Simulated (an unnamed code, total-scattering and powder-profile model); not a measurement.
## A powder scan of MgCr

Simulated profile: kinematic lines, pseudo-Voigt shape with a Gaussian part from the instrument and a Lorentzian part 0.9λ/(D cos θ) + 4ε tan θ from the sample; no absorption or asymmetry.

Set-up: Cu Kα1 X-rays, λ = 1.5406 Å; 5° to 120° in steps of 0.01°; instrument width H² = U tan²θ + V tan θ + W with U = 0.0194, V = -0.00529, W = 0.00935 deg²; strongest peak 3000 counts, Poisson noise, background 5 % of it at low angle. The phase is pure MgCr. A made-up structure: cell and coordinates come from a PBEsol relaxation of a made-up starting structure. Peaks picked from the smoothed scan:

```csv
2θ (°),height,FWHM (°)
27.209,17.8,0.134
38.856,100.0,0.134
48.073,3.7,0.176
56.130,13.4,0.161
63.447,3.5,0.191
70.369,21.5,0.179
83.401,5.6,0.199
89.792,1.2,0.266
96.145,6.4,0.248
109.109,1.7,0.354
```

Picked widths are read at half the prominence, so those of peaks with close neighbours or at the end of the range are artefacts.

Q: What cell do the peaks give, and how far can it be trusted?

On cubic axes (1/d² = (h² + k² + l²)/a²) the peaks free of neighbours at other d are 27.209° = 100, 38.856° = 110, 48.073° = 111, 56.130° = 200, 63.447° = 210, 70.369° = 211, 83.401° = 220, 96.145° = 310, 109.109° = 222. Least squares on the picked positions gives a = 3.2750 Å, r.m.s. 0.0158° in 2θ. The other picked peaks are weak, overlap or lie at the end of the range, and are left out of the fit.

The simulation used a = 3.2748 Å in Pm-3m, with crystallites of 200 nm and microstrain 0.0002; 12 lines above 0.2 % of the strongest lie in the range and 10 maxima were picked. The fitted edges miss the true ones by up to 0.0002 Å.

In the true structure no condition holds for general hkl: the lattice is primitive. The space group sets no further condition on zones or rows. Absences alone leave P23, Pm-3, P432, P-43m and Pm-3m; intensities must choose among them.

Cost of the run (unnamed code, cell relaxation, PBEsol, spin-polarised, MgCr, 2 atoms, k-mesh 8×8×8, cutoff 420 eV): 2.6 s of wall time on 4 threads of Intel Xeon 6975P-C (Granite Rapids), shared host.

[Logs are printed without paths, hosts, clocks, repeated set-up lines and the standing remarks that a program may print on its own settings, such as how far it seeks lower states.]

[A formula made up here can match a known compound.]
